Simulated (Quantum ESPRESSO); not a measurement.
# Grüneisen parameters and expansion of HfN (Fm-3m), part 3 of 7

Which modes of HfN drive its thermal expansion?

Quantum ESPRESSO 7.5; DFT PBEsol, scalar-relativistic, plane waves, GBRV ultrasoft pseudopotentials.

So far. Step 2 (Probe on a coarse mesh): The start is under -2.6 GPa at this level and looks like a metal on this mesh. Step 3 (Finding the static equilibrium): After the last step pw.x solved the final cell once more on a basis chosen for it, which moves the energy without moving the atoms.

The database entry behind the starting cell differs from later determinations by our own check (about 0.3 % short), so it need not match the best structure at ambient conditions.

### 4. Ground state at this cell

A tight ground state at this cell gives the energy of this member; its pressure is the stress at this cutoff, which can carry an offset from the finite basis.

Contents of scf.in:

```
&control
   calculation = 'scf'
   prefix = 'x'
   outdir = './tmp'
   pseudo_dir = './pseudo'
   tprnfor = .true.
   tstress = .true.
/
&system
   ibrav = 0
   nat = 2
   ntyp = 2
   ecutwfc = 45.0
   ecutrho = 270.0
   occupations = 'smearing'
   smearing = 'mv'
   degauss = 0.02
/
&electrons
   conv_thr = 1.0d-12
   mixing_beta = 0.7
   electron_maxstep = 100
/
ATOMIC_SPECIES
 Hf    178.4900  Hf.upf
 N      14.0070  N.upf
CELL_PARAMETERS angstrom
     0.000000000    2.248441017    2.248441017
     2.248441017    0.000000000    2.248441017
     2.248441017    2.248441017    0.000000000
ATOMIC_POSITIONS crystal
 Hf     0.000000000   0.000000000   0.000000000
 N      0.500000000   0.500000000   0.500000000
K_POINTS automatic
 14 14 14 0 0 0
```

Launch:

```bash
$ OMP_NUM_THREADS=1 mpirun -n 8 pw.x -nk 8 -in scf.in > scf.out
```

What it wrote:

```text
[banner, memory and clock lines left out]
Program PWSCF v.7.5

     Message from routine setup:
     using ibrav=0 with symmetry is DISCOURAGED, use correct ibrav instead

     G-vector sticks info

     bravais-lattice index     =            0
     lattice parameter (alat)  =       6.0089  a.u.
     unit-cell volume          =     153.4162 (a.u.)^3
     number of atoms/cell      =            2
     number of atomic types    =            2
     number of electrons       =        17.00
     number of Kohn-Sham states=           13
     kinetic-energy cutoff     =      45.0000  Ry
     charge density cutoff     =     270.0000  Ry
     scf convergence threshold =      1.0E-12
     mixing beta               =       0.7000
     number of iterations used =            8  plain     mixing
     Exchange-correlation= SLA  PW   PSX  PSC
                           (   1   4  10   8   0   0   0)

     celldm(1)=   6.008905  celldm(2)=   0.000000  celldm(3)=   0.000000
     celldm(4)=   0.000000  celldm(5)=   0.000000  celldm(6)=   0.000000

     crystal axes: (cart. coord. in units of alat)
               a(1) = (   0.000000   0.707107   0.707107 )
               a(2) = (   0.707107   0.000000   0.707107 )
               a(3) = (   0.707107   0.707107   0.000000 )

     reciprocal axes: (cart. coord. in units 2 pi/alat)
               b(1) = ( -0.707107  0.707107  0.707107 )
               b(2) = (  0.707107 -0.707107  0.707107 )
               b(3) = (  0.707107  0.707107 -0.707107 )

     PseudoPot. # 1 for Hf read from file:
     ./pseudo/Hf.upf
     Pseudo is Ultrasoft + core correction, Zval = 12.0
     Using radial grid of  921 points,  8 beta functions with:
                l(1) =   0
                l(2) =   0
                l(3) =   0
                l(4) =   1
                l(5) =   1
                l(6) =   2
                l(7) =   2
                l(8) =   3
     Q(r) pseudized with  6 coefficients,  rinner =    1.200   1.200   1.200
                                                       1.200   1.200   1.200
                                                       1.200

     PseudoPot. # 2 for N  read from file:
     ./pseudo/N.upf
     Pseudo is Ultrasoft + core correction, Zval =  5.0
     Using radial grid of  729 points,  4 beta functions with:
                l(1) =   0
                l(2) =   0
                l(3) =   1
                l(4) =   1
     Q(r) pseudized with  8 coefficients,  rinner =    0.900   0.900   0.900

     atomic species   valence    mass     pseudopotential
     Hf               12.00   178.49000     Hf( 1.00)
     N                 5.00    14.00700     N ( 1.00)

     48 Sym. Ops., with inversion, found

   Cartesian axes

     site n.     atom                  positions (alat units)
         1        Hf     tau(   1) = (   0.0000000   0.0000000   0.0000000  )
         2        N      tau(   2) = (   0.7071068   0.7071068   0.7071068  )

     number of k points=   104  Marzari-Vanderbilt smearing, width (Ry)=  0.0200

     Number of k-points >= 100: set verbosity='high' to print them.

     Dense  grid:    11575 G-vectors     FFT dimensions: (  32,  32,  32)

     Smooth grid:     6231 G-vectors     FFT dimensions: (  25,  25,  25)

     Initial potential from superposition of free atoms

     starting charge      15.0000, renormalised to      17.0000

     negative rho (up, down):  1.231E-01 0.000E+00
     Starting wfcs are   17 randomized atomic wfcs

     per-process dynamical memory:    21.2 Mb

     Self-consistent Calculation

     iteration #  1     ecut=    45.00 Ry     beta= 0.70
     Davidson diagonalization with overlap
     ethr =  1.00E-02,  avg # of iterations =  2.1

     negative rho (up, down):  1.089E-01 0.000E+00

     total energy              =    -178.38647777 Ry
     estimated scf accuracy    <       1.53649634 Ry

     iteration #  2     ecut=    45.00 Ry     beta= 0.70
     Davidson diagonalization with overlap
     ethr =  9.04E-03,  avg # of iterations =  2.4

     negative rho (up, down):  1.106E-01 0.000E+00

     total energy              =    -178.55452507 Ry
     estimated scf accuracy    <       1.36854149 Ry

     iteration #  3     ecut=    45.00 Ry     beta= 0.70
     Davidson diagonalization with overlap
     ethr =  8.05E-03,  avg # of iterations =  2.0

     negative rho (up, down):  1.131E-01 0.000E+00

     total energy              =    -178.89966890 Ry
     estimated scf accuracy    <       0.06965770 Ry

     iteration #  4     ecut=    45.00 Ry     beta= 0.70
     Davidson diagonalization with overlap
     ethr =  4.10E-04,  avg # of iterations =  1.6

     negative rho (up, down):  1.143E-01 0.000E+00

     total energy              =    -178.90863246 Ry
     estimated scf accuracy    <       0.00173454 Ry

     iteration #  5     ecut=    45.00 Ry     beta= 0.70
     Davidson diagonalization with overlap
     ethr =  1.02E-05,  avg # of iterations =  3.4

     negative rho (up, down):  1.144E-01 0.000E+00

     total energy              =    -178.90919727 Ry
     estimated scf accuracy    <       0.00045945 Ry

     iteration #  6     ecut=    45.00 Ry     beta= 0.70
     Davidson diagonalization with overlap
     ethr =  2.70E-06,  avg # of iterations =  2.2

     negative rho (up, down):  1.144E-01 0.000E+00

     total energy              =    -178.90930156 Ry
     estimated scf accuracy    <       0.00000514 Ry

     iteration #  7     ecut=    45.00 Ry     beta= 0.70
     Davidson diagonalization with overlap
     ethr =  3.02E-08,  avg # of iterations =  2.4

     negative rho (up, down):  1.144E-01 0.000E+00

     total energy              =    -178.90930244 Ry
     estimated scf accuracy    <       0.00000064 Ry

     iteration #  8     ecut=    45.00 Ry     beta= 0.70
     Davidson diagonalization with overlap
     ethr =  3.75E-09,  avg # of iterations =  2.0

     negative rho (up, down):  1.144E-01 0.000E+00

     total energy              =    -178.90930255 Ry
     estimated scf accuracy    <          7.4E-09 Ry

     iteration #  9     ecut=    45.00 Ry     beta= 0.70
     Davidson diagonalization with overlap
     ethr =  4.32E-11,  avg # of iterations =  3.4

     negative rho (up, down):  1.144E-01 0.000E+00

     total energy              =    -178.90930255 Ry
     estimated scf accuracy    <          2.3E-09 Ry

     iteration # 10     ecut=    45.00 Ry     beta= 0.70
     Davidson diagonalization with overlap
     ethr =  1.36E-11,  avg # of iterations =  2.4

     negative rho (up, down):  1.144E-01 0.000E+00

     total energy              =    -178.90930255 Ry
     estimated scf accuracy    <          5.2E-10 Ry

     iteration # 11     ecut=    45.00 Ry     beta= 0.70
     Davidson diagonalization with overlap
     ethr =  3.06E-12,  avg # of iterations =  1.9

     negative rho (up, down):  1.144E-01 0.000E+00

     total energy              =    -178.90930255 Ry
     estimated scf accuracy    <          2.8E-12 Ry

     iteration # 12     ecut=    45.00 Ry     beta= 0.70
     Davidson diagonalization with overlap
     ethr =  1.00E-13,  avg # of iterations =  2.5

     negative rho (up, down):  1.144E-01 0.000E+00

     End of self-consistent calculation

     Number of k-points >= 100: set verbosity='high' to print the bands.

     the Fermi energy is    18.9858 ev

!    total energy              =    -178.90930255 Ry
     estimated scf accuracy    <          1.0E-13 Ry
     smearing contrib. (-TS)   =      -0.00019081 Ry
     internal energy E=F+TS    =    -178.90911174 Ry

     The total energy is F=E-TS. E is the sum of the following terms:
     one-electron contribution =      -4.54389585 Ry
     hartree contribution      =      13.06619551 Ry
     xc contribution           =     -80.86246472 Ry
     ewald contribution        =    -106.56894668 Ry

     convergence has been achieved in  12 iterations

     negative rho (up, down):  1.144E-01 0.000E+00

     Forces acting on atoms (cartesian axes, Ry/au):

     atom    1 type  1   force =    -0.00000000    0.00000000    0.00000000
     atom    2 type  2   force =     0.00000000   -0.00000000   -0.00000000

     Total force =     0.000000     Total SCF correction =     0.000000

     Computing stress (Cartesian axis) and pressure

     negative rho (up, down):  1.144E-01 0.000E+00
          total   stress  (Ry/bohr**3)                   (kbar)     P=       -0.22
  -0.00000152  -0.00000000  -0.00000000           -0.22       -0.00       -0.00
  -0.00000000  -0.00000152  -0.00000000           -0.00       -0.22       -0.00
  -0.00000000  -0.00000000  -0.00000152           -0.00       -0.00       -0.22

     XML data file, charge density, pseudopotentials, collected wavefunctions
```

The job ended after 3.8 s (8 MPI ranks of Arm Neoverse V1, shared host; 29 s of CPU time).

On a basis chosen for the relaxed cell the pressure is -0.022 GPa, small enough for phonons.

[end of part 3 of 7]

[Logs are printed without paths, hosts, clocks, repeated set-up lines and the standing remarks that a program may print on its own settings, such as how far it seeks lower states.]

[Hosts, paths, dates, database ids (printed as entryN), source tags and the programs' standing remarks are cut or masked in the printed files.]

[A step with changed settings may run another functional than the one named; its input shows which.]

[Of the runs on displaced cells, only some may be shown.]
